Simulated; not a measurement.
# I(V) of Pd(111) / 4.5 Å / 2 layers Re(0001) / 4.5 Å / Pd(111)

How does Pd(111) / 4.5 Å / 2 layers Re(0001) / 4.5 Å / Pd(111) conduct as the bias rises, and where does the voltage fall?

Main program and level: unnamed code; plane-wave DFT, PBE, PAW files; density and current solved under bias between two reservoirs (Landauer), atoms on ideal sites; PAW set soft_1.

### Step 1. The starting structure

The cell holds 24 atoms: 22 Pd and 2 Re. Cell: a = 2.751 Å, b = 2.751 Å, c = 70.161 Å, α = 90.0°, β = 90.0°, γ = 120.0°. It derives from Pd and Re. Regions: left lead, 11 atoms (11 Pd); right lead, 11 atoms (11 Pd); film, 2 atoms (2 Re). Vacuum lies along c.

### Step 2. With a voltage probe of 100 meV

The density is solved on a 8×8 mesh with one point along the slab's normal, since vacuum closes the cell; the transmission takes a finer 16×16 mesh, because tunnelling weighs small parts of the zone. The current is taken at 300 K, and the energy step of 0.036 eV resolves that Fermi function; the density is filled with the wider smearing of 0.1 eV, which the coarser mesh needs. The outer part of each lead acts as a reservoir. The middle film gets a voltage probe: a level width of 0.1 eV and a Fermi level of its own, at which no net current enters it.

File input.yaml:

```yaml
crystal:
  lattice:
    - [2.7505039575, 0.0, 0.0]
    - [-1.3752519787, 2.3820063004, 0.0]
    - [0.0, 0.0, 70.1613612886]
  atoms:
    - { symbol: Pd, position: [0.0, 0.0, 0.099770014] }
    - { symbol: Pd, position: [0.3333333333, 0.6666666667, 0.1317787584] }
    - { symbol: Pd, position: [0.6666666667, 0.3333333333, 0.1637875027] }
    - { symbol: Pd, position: [0.0, 0.0, 0.1957962471] }
    - { symbol: Pd, position: [0.3333333333, 0.6666666667, 0.2278049914] }
    - { symbol: Pd, position: [0.6666666667, 0.3333333333, 0.2598137358] }
    - { symbol: Pd, position: [0.0, 0.0, 0.2918224802] }
    - { symbol: Pd, position: [0.3333333333, 0.6666666667, 0.3238312245] }
    - { symbol: Pd, position: [0.6666666667, 0.3333333333, 0.3558399689] }
    - { symbol: Pd, position: [0.0, 0.0, 0.3878487132] }
    - { symbol: Pd, position: [0.3333333333, 0.6666666667, 0.4198574576] }
    - { symbol: Re, position: [0.6666666667, 0.3333333333, 0.4839953237] }
    - { symbol: Re, position: [0.3333333333, 0.6666666667, 0.5160046763] }
    - { symbol: Pd, position: [0.0, 0.0, 0.5801425424] }
    - { symbol: Pd, position: [0.3333333333, 0.6666666667, 0.6121512868] }
    - { symbol: Pd, position: [0.6666666667, 0.3333333333, 0.6441600311] }
    - { symbol: Pd, position: [0.0, 0.0, 0.6761687755] }
    - { symbol: Pd, position: [0.3333333333, 0.6666666667, 0.7081775198] }
    - { symbol: Pd, position: [0.6666666667, 0.3333333333, 0.7401862642] }
    - { symbol: Pd, position: [0.0, 0.0, 0.7721950086] }
    - { symbol: Pd, position: [0.3333333333, 0.6666666667, 0.8042037529] }
    - { symbol: Pd, position: [0.6666666667, 0.3333333333, 0.8362124973] }
    - { symbol: Pd, position: [0.0, 0.0, 0.8682212416] }
    - { symbol: Pd, position: [0.3333333333, 0.6666666667, 0.900229986] }
kpoints:
  mp_grid: { grid: [8, 8, 1] }
hamiltonian:
  xc: pbe
  pseudopotentials: { kind: paw, paw: { folder: soft_1 } }
scf:
  occupations: { method: fermi_dirac, width: 0.1 }
  max_iter: 80
output:
  current_voltage:
    leads: [[4, 5], [17, 18]]
    bias: [0.5]
    kmesh: [16, 16]
    de: 0.036
    electrode_ends: [10, 13]
    voltage_probe: { sites: [11, 12], broadening: 0.1 }
  write_potential: true
  write_density: true
  volumetric_format: npy
```

Run with:

```bash
dft run input.yaml --threads 4 --pin off --max-ram 15360MiB --backend cpu --events-out ev --progress --plain --runs-dir out
```

Numbers of over 12 decimals in the logs are rounded to 6 here.

What it wrote:

```text
Engine: dft, aarch64-unknown-linux-gnu
Pseudopotentials: kind: paw
Pseudopotential: Pd, paw, valence charge 18, recommended cutoff 420 eV (normal), soft_1/Pd.paw
Pseudopotential: Re, paw, valence charge 15, recommended cutoff 420 eV (normal), soft_1/Re.paw
Functional definition: PBE
  parameter kappa = 0.804
  parameter beta = 0.066725
  exchange = pbe_x(kappa = kappa, mu = beta*pi^2/3)
  correlation = pbe_c(beta = beta)
Crystal: 24 atoms, lattice volume = 459.677 Å³
Basis set: ecut = 420 eV, 8989 PW (Γ)
Bands: 256, of which v1, the nominal top of the filled ones, is band 213 counted from 1 (212 counted from 0)
Symmetry: 6 space group operations
Space group: P3m1 (ITA 156), of the structure as read, at distance tolerance 7.7e-5 Å
k-points: 10 of 64 (time reversal used)
Non-local potential: Pd, projectors of the file, l = 0: 2, l = 1: 2, l = 2: 2, l = 3: 1
Non-local potential: Re, projectors of the file, l = 0: 3, l = 1: 2, l = 2: 2, l = 3: 1
PAW form: soft (Blöchl's): semilocal exchange-correlation on the pseudo side does not see the compensation charge
PAW one-centre angular grid: Pd, 590 points (default); XC on 64 Gauss nodes
PAW one-centre angular grid: Re, 590 points (default); XC on 64 Gauss nodes
Initial wavefunctions: pseudopotential atomic-orbital guess
Functional: x = pbe(κ = 0.804, μ = 0.219515), c = pbe(β = 0.066725)
SCF iter   1: F=—  HF=-175179.087856 eV  |F-HF|=—  |Δ(HF+E_count)|=         —  Δρ=1.91e-1  dr2=6.08e3  ethr=3.10e-3  ⟨swp⟩=6.0  Hψ=9139  notcnv=0  defer=96
preconditioner: auto → LDOS  [metal: Δε(μ)=0.026 eV  Ē_g=6.932 eV  σ=0.100 eV  W_gap=0.07  n_scr=138 (ndim 8)  ℏωp=26.5 eV  f_vac=0.204  D(μ)=46.22/eV (n_scr^D=544)  β→1.0]
SCF iter   2: F=—  HF=-175235.267731 eV  |F-HF|=—  |Δ(HF+E_count)|=    5.62e1  Δρ=2.47e-1  dr2=1.49e4  ethr=3.10e-3  ⟨swp⟩=3.8  Hψ=6794  notcnv=0  defer=157  recentre
SCF iter   3: F=—  HF=-175142.269927 eV  |F-HF|=—  |Δ(HF+E_count)|=    9.30e1  Δρ=6.38e-2  dr2=3.06e2  ethr=3.10e-3  ⟨swp⟩=3.1  Hψ=6405  notcnv=0  defer=271
SCF iter   4: F=—  HF=-175138.701742 eV  |F-HF|=—  |Δ(HF+E_count)|=    3.57e0  Δρ=1.71e-2  dr2=5.85e0  ethr=3.10e-3  ⟨swp⟩=2.5  Hψ=4112  notcnv=0  defer=183
SCF iter   5: F=—  HF=-175138.551658 eV  |F-HF|=—  |Δ(HF+E_count)|=   1.50e-1  Δρ=7.97e-3  dr2=5.27e0  ethr=1.37e-3  ⟨swp⟩=2.2  Hψ=4407  notcnv=0  defer=196
SCF iter   6: F=—  HF=-175138.479691 eV  |F-HF|=—  |Δ(HF+E_count)|=   7.20e-2  Δρ=3.23e-3  dr2=1.08e-1  ethr=1.24e-3  ⟨swp⟩=2.0  Hψ=2695  notcnv=0  defer=196
SCF iter   7: F=—  HF=-175138.470879 eV  |F-HF|=—  |Δ(HF+E_count)|=   8.81e-3  Δρ=1.31e-3  dr2=2.34e-2  ethr=2.54e-5  ⟨swp⟩=2.9  Hψ=4823  notcnv=0  defer=197
SCF iter   8: F=—  HF=-175138.472497 eV  |F-HF|=—  |Δ(HF+E_count)|=   1.62e-3  Δρ=4.90e-4  dr2=2.45e-2  ethr=5.49e-6  ⟨swp⟩=2.0  Hψ=3384  notcnv=0  defer=197
SCF iter   9: F=—  HF=-175138.472327 eV  |F-HF|=—  |Δ(HF+E_count)|=   1.70e-4  Δρ=2.65e-4  dr2=1.22e-3  ethr=5.49e-6  ⟨swp⟩=1.0  Hψ=2363  notcnv=0  defer=197
SCF iter  10: F=—  HF=-175138.472331 eV  |F-HF|=—  |Δ(HF+E_count)|=   3.90e-6  Δρ=1.10e-4  dr2=1.28e-3  ethr=2.87e-7  ⟨swp⟩=2.0  Hψ=3357  notcnv=0  defer=197
SCF iter  11: F=—  HF=-175138.472335 eV  |F-HF|=—  |Δ(HF+E_count)|=   4.12e-6  Δρ=6.09e-5  dr2=1.49e-4  ethr=2.87e-7  ⟨swp⟩=1.0  Hψ=2363  notcnv=0  defer=197
SCF iter  12: F=—  HF=-175138.472305 eV  |F-HF|=—  |Δ(HF+E_count)|=   3.06e-5  Δρ=2.05e-5  dr2=9.11e-6  ethr=3.50e-8  ⟨swp⟩=1.6  Hψ=2697  notcnv=0  defer=197
SCF iter  13: F=—  HF=-175138.472666 eV  |F-HF|=—  |Δ(HF+E_count)|=   3.61e-4  Δρ=8.34e-6  dr2=2.29e-6  ethr=2.14e-9  ⟨swp⟩=1.8  Hψ=3214  notcnv=0  defer=197
SCF iter  14: F=—  HF=-175138.472666 eV  |F-HF|=—  |Δ(HF+E_count)|=   4.87e-8  Δρ=3.62e-6  dr2=1.75e-7  ethr=5.36e-10  ⟨swp⟩=1.8  Hψ=2853  notcnv=0  defer=197
SCF iter  15: F=-175138.472666 eV  HF=-175138.472666 eV  |F-HF|=3.45e-8  |Δ(HF+E_count)|=   1.31e-9  Δρ=1.32e-6  dr2=3.84e-8  ethr=2.35e-11  ⟨swp⟩=12.1  Hψ=8886  notcnv=0
SCF 1 converged in 15 iterations: F = -175138.472666 eV  dr2 = 3.84e-8
  greatest PAW one-centre occupation: 1.000 electrons in one spin orbital (limit 2), on the Re atom at site 12 (counted from 0), in its partial waves of l = 0
bias +0 V, iteration  1: dr2 2.20e-1 eV, mean Fermi level 14.2693 eV
bias +0 V, iteration  2: dr2 4.90e-3 eV, mean Fermi level 14.2684 eV
bias +0 V, iteration  3: dr2 2.89e-3 eV, mean Fermi level 14.2696 eV
bias +0 V, iteration  4: dr2 2.98e-4 eV, mean Fermi level 14.2694 eV
bias +0 V, iteration  5: dr2 7.19e-5 eV, mean Fermi level 14.2696 eV
bias +0 V, iteration  6: dr2 8.86e-6 eV, mean Fermi level 14.2697 eV
bias +0 V, iteration  7: dr2 1.67e-6 eV, mean Fermi level 14.2697 eV
bias +0 V, iteration  8: dr2 2.93e-7 eV, mean Fermi level 14.2696 eV
bias +0 V, iteration  9: dr2 5.27e-8 eV, mean Fermi level 14.2696 eV
transmission: 126 of 1260 steps passed
transmission: 252 of 1260 steps passed
[...]
transmission: 1260 of 1260 steps passed
bias +0.5 V, iteration  1: dr2 2.74e3 eV, mean Fermi level 14.3137 eV
bias +0.5 V, iteration  2: dr2 5.45e2 eV, mean Fermi level 14.2656 eV
bias +0.5 V, iteration  3: dr2 1.42e1 eV, mean Fermi level 14.2774 eV
bias +0.5 V, iteration  4: dr2 1.39e0 eV, mean Fermi level 14.2725 eV
bias +0.5 V, iteration  5: dr2 2.32e-2 eV, mean Fermi level 14.2705 eV
bias +0.5 V, iteration  6: dr2 3.57e-3 eV, mean Fermi level 14.2706 eV
bias +0.5 V, iteration  7: dr2 5.88e-4 eV, mean Fermi level 14.2706 eV
bias +0.5 V, iteration  8: dr2 1.57e-3 eV, mean Fermi level 14.2705 eV
bias +0.5 V, iteration  9: dr2 3.74e-5 eV, mean Fermi level 14.2706 eV
bias +0.5 V, iteration 10: dr2 1.92e-6 eV, mean Fermi level 14.2705 eV
bias +0.5 V, iteration 11: dr2 5.14e-7 eV, mean Fermi level 14.2705 eV
bias +0.5 V, iteration 12: dr2 2.66e-7 eV, mean Fermi level 14.2705 eV
bias +0.5 V, iteration 13: dr2 2.61e-8 eV, mean Fermi level 14.2705 eV
transmission: 126 of 1260 steps passed
transmission: 252 of 1260 steps passed
[...]
transmission: 1260 of 1260 steps passed
bias +0.5 V, iteration  1: dr2 2.19e-1 eV, mean Fermi level 14.2685 eV
bias +0.5 V, iteration  2: dr2 3.13e-2 eV, mean Fermi level 14.2686 eV
bias +0.5 V, iteration  3: dr2 1.09e-3 eV, mean Fermi level 14.2678 eV
bias +0.5 V, iteration  4: dr2 7.48e-5 eV, mean Fermi level 14.2681 eV
bias +0.5 V, iteration  5: dr2 2.91e-6 eV, mean Fermi level 14.2681 eV
bias +0.5 V, iteration  6: dr2 1.18e-6 eV, mean Fermi level 14.2682 eV
bias +0.5 V, iteration  7: dr2 2.34e-7 eV, mean Fermi level 14.2681 eV
bias +0.5 V, iteration  8: dr2 7.51e-8 eV, mean Fermi level 14.2681 eV
transmission: 126 of 1260 steps passed
transmission: 252 of 1260 steps passed
[...]
transmission: 1260 of 1260 steps passed
bias +0.5 V, iteration  1: dr2 5.96e-2 eV, mean Fermi level 14.2692 eV
bias +0.5 V, iteration  2: dr2 6.66e-3 eV, mean Fermi level 14.2691 eV
bias +0.5 V, iteration  3: dr2 5.71e-4 eV, mean Fermi level 14.2694 eV
bias +0.5 V, iteration  4: dr2 1.80e-5 eV, mean Fermi level 14.2693 eV
bias +0.5 V, iteration  5: dr2 5.45e-7 eV, mean Fermi level 14.2693 eV
bias +0.5 V, iteration  6: dr2 2.37e-7 eV, mean Fermi level 14.2693 eV
bias +0.5 V, iteration  7: dr2 5.36e-8 eV, mean Fermi level 14.2693 eV
transmission: 126 of 1260 steps passed
transmission: 252 of 1260 steps passed
[...]
transmission: 1260 of 1260 steps passed
WARN: The output density's exchange-correlation potential varies sharply where the density is thin. Do not read a vacuum level from v_tot or v_xc, or from such a field of the output density. On a cell that repeats whose density bears no net charge and no dipole along the vacuum's axis use v_es (v_loc + v_h of the components); under efield.dipole_correction with no amplitude use v_es + v_field, which holds any externa [...]
SCF converged after 15 iterations
Free energy (F): -175138.472666 eV
Harris-Foulkes:  -175138.472666 eV  (|F-HF|=3.45e-8)
Internal energy: -175137.004803 eV  (E = F + TS)
E sigma→0 (E₀):  -175137.738734 eV
Entropy (-TS):   -1.467863 eV (-61.161 meV/atom)
Fermi energy:    14.266018 eV
--- Per-component energies (eV) ---
  E_band       = -5617.546740
  E_kinetic    = 10910.093694
  E_local      = -640398.282381  (includes V_loc(G=0)·N_el)
  E_nonlocal   = 8319.055558
  E_hartree    = 314834.536416
  E_xc         = -3755.240289
  E_vxc        = -4426.982398  (∫ρ·V_xc dr)
  E_paw        = -101249.253585  (= ΣΔE_a)
  E_vpaw       = -9690.530469  (= ΣTr[D̂ρ^β])
  E_aug_tail   = 0.005386  (compensation charges beyond the density's cutoff)
  E_ewald      = 236202.080398
  E_smearing   = -1.467863  (= −TS)
  E_closure    = 0.000000  (closes the sum)
  Σ components = -175138.472666   (vs F -175138.472666, Δ=0.00e0)
--- Band table (eV; the first three rows and the last of 10) ---
  k-point 0: bands = [... 209 lower, 13.3128, 13.5207, 13.5207, 13.5208, 13.5208, 13.5506, 13.7307, 13.7619, ... 39 higher]
  k-point 1: bands = [... 209 lower, 13.3345, 13.3346, 13.4783, 13.5426, 13.5427, 13.5514, 13.5707, 13.7286, ... 39 higher]
  k-point 2: bands = [... 209 lower, 13.4708, 13.5947, 13.5948, 13.7112, 13.7361, 13.8034, 13.8035, 14.0228, ... 39 higher]
  k-point 9: bands = [... 209 lower, 14.2052, 14.2052, 14.2187, 14.2188, 15.4779, 16.4194, 16.6976, 19.0861, ... 39 higher]
--- Current–voltage curve ---
  leads      : [4, 5] from 7.00 to 29.46 and [17, 18] from 40.70 to 63.16 Å, reservoirs outside 21.29 and 48.87
  electrodes : end at 29.46 and 40.70 Å
  density    : 286 bands, filled at a thermal energy of 1.000e-1 eV; current at 300 K
  bias (V)   current (A)   every other point   every other energy   edges, levels   drop (V)   electrons moved   misfit (meV)   iterations
        +0      0.0000e0            0.0000e0             0.0000e0        0.0000e0     +0.000            0.00e0           25.9   9
      +0.5     5.3182e-6           5.5024e-6            5.3196e-6       5.0575e-9     +0.479           3.78e-3           26.4   28
  At 0 V the conductance is 1.0936e-5 S, 1.6692e14 S/m².
```

Run time: 10 min. Hardware: 4 threads of Arm Neoverse V2, shared host; peak memory 3.3 GiB.

Numbers from this step:

```yaml
free_energy: -175138.4727 eV
energy_at_zero_smearing: -175137.7387 eV
fermi_energy: 14.27 eV
conductance_at_0_v: 1.67e14 S/m²
conductance_at_0_v_per_cell: 0.1411 G₀
current_at_0p5_v: 5.32e-6 A
voltage_drop_at_0p5_v: 0.4786 V
cell_area: 6.552 Å²
i_v_at_the_lowest_positive_bias_per_cell: 0.1373 G₀
```

Cell area 6.552 Å². The current through one cell, I by bias:

| bias (V) | current through one cell, I (μA) |
| --- | --- |
| 0.000 | 0 |
| 0.500 | 5.32 |

Curves for up to five of the biases; the window between the two Fermi levels is ±V/2. Table of transmission per spin, zone mean by energy, zero at the mean Fermi level; read off at these points:

| energy (eV) | 0 V | 0.5 V |
| --- | --- | --- |
| -0.540 | - | 0.0916 |
| -0.504 | - | 0.0936 |
| -0.432 | - | 0.0872 |
| -0.396 | - | 0.0943 |
| -0.324 | - | 0.106 |
| -0.288 | 0.110 | 0.105 |
| -0.216 | 0.105 | 0.0991 |
| -0.180 | 0.0980 | 0.0953 |
| -0.144 | 0.0937 | 0.0897 |
| -0.072 | 0.0829 | 0.0812 |
| -0.036 | 0.0840 | 0.0783 |
| 0.000 | 0.0789 | 0.0757 |
| 0.036 | 0.0734 | 0.0739 |
| 0.072 | 0.0718 | 0.0730 |
| 0.144 | 0.0683 | 0.0710 |
| 0.180 | 0.0659 | 0.0673 |
| 0.216 | 0.0640 | 0.0645 |
| 0.288 | 0.0629 | 0.0627 |
| 0.324 | - | 0.0624 |
| 0.396 | - | 0.0586 |
| 0.432 | - | 0.0551 |
| 0.504 | - | 0.0452 |
| 0.540 | - | 0.0463 |

The open channels of the leads at 0 V, zone mean by energy, zero at the Fermi level:

| energy (eV) | channels left | channels right |
| --- | --- | --- |
| -0.288 | 1.95 | 1.95 |
| -0.252 | 1.95 | 1.95 |
| -0.216 | 1.97 | 1.97 |
| -0.180 | 1.92 | 1.92 |
| -0.144 | 1.83 | 1.83 |
| -0.108 | 1.78 | 1.78 |
| -0.072 | 1.59 | 1.59 |
| -0.036 | 1.41 | 1.41 |
| 0.000 | 1.18 | 1.18 |
| 0.036 | 1.11 | 1.11 |
| 0.072 | 0.988 | 0.988 |
| 0.108 | 0.965 | 0.965 |
| 0.144 | 1.01 | 1.01 |
| 0.180 | 0.777 | 0.777 |
| 0.216 | 0.754 | 0.754 |
| 0.252 | 0.648 | 0.648 |
| 0.288 | 0.496 | 0.496 |

Table of Hartree potential energy less that at 0 V, planar mean, 0.5 V by z:

z (Å), Hartree potential energy less that at 0 V, planar mean, 0.5 V (eV) and a bar from the least value:
```
      2.5      0.111 ######################
      5.0      0.223 ############################
      7.5      0.249 ##############################
     10.0      0.249 ##############################
     12.5      0.245 ##############################
     15.0      0.240 #############################
     17.5      0.238 #############################
     20.0      0.239 #############################
     22.5      0.245 ##############################
     25.0      0.246 ##############################
     27.5      0.243 ##############################
     30.0      0.230 #############################
     32.5      0.038 #################
     35.0      0.013 ################
     37.5     -0.011 ##############
     40.0     -0.229 #
     42.5     -0.241 #
     45.0     -0.245 
     47.5     -0.246 
     50.0     -0.243 
     52.5     -0.242 
     55.0     -0.243 
     57.5     -0.245 
     60.0     -0.249 
     62.5     -0.250 
     65.0     -0.232 #
     67.5     -0.127 #######
     70.0     -0.012 ##############
```

The biased cycles converged, and the potential of a lead differs from one period to the next by at most 26 meV, within some hundredths of an eV as wanted.

By hand: at 0.5 V the transmission averages 0.0790 per spin between −V/2 and V/2, so I ≈ G0 T V = 7.748×10⁻⁵ S × 0.0790 × 0.5 V = 3.1e-6 A, against 5.3e-6 A from the program's sum. The listed transmission is the coherent part alone; the rest of the current passes by way of the voltage probe.

(Continued in part 2 of 2.)

[Logs are printed without paths, hosts, clocks, repeated set-up lines and the standing remarks that a program may print on its own settings, such as how far it seeks lower states.]

[Hosts, paths, dates, database ids (printed as entryN), source tags and the programs' standing remarks are cut or masked in the printed files.]
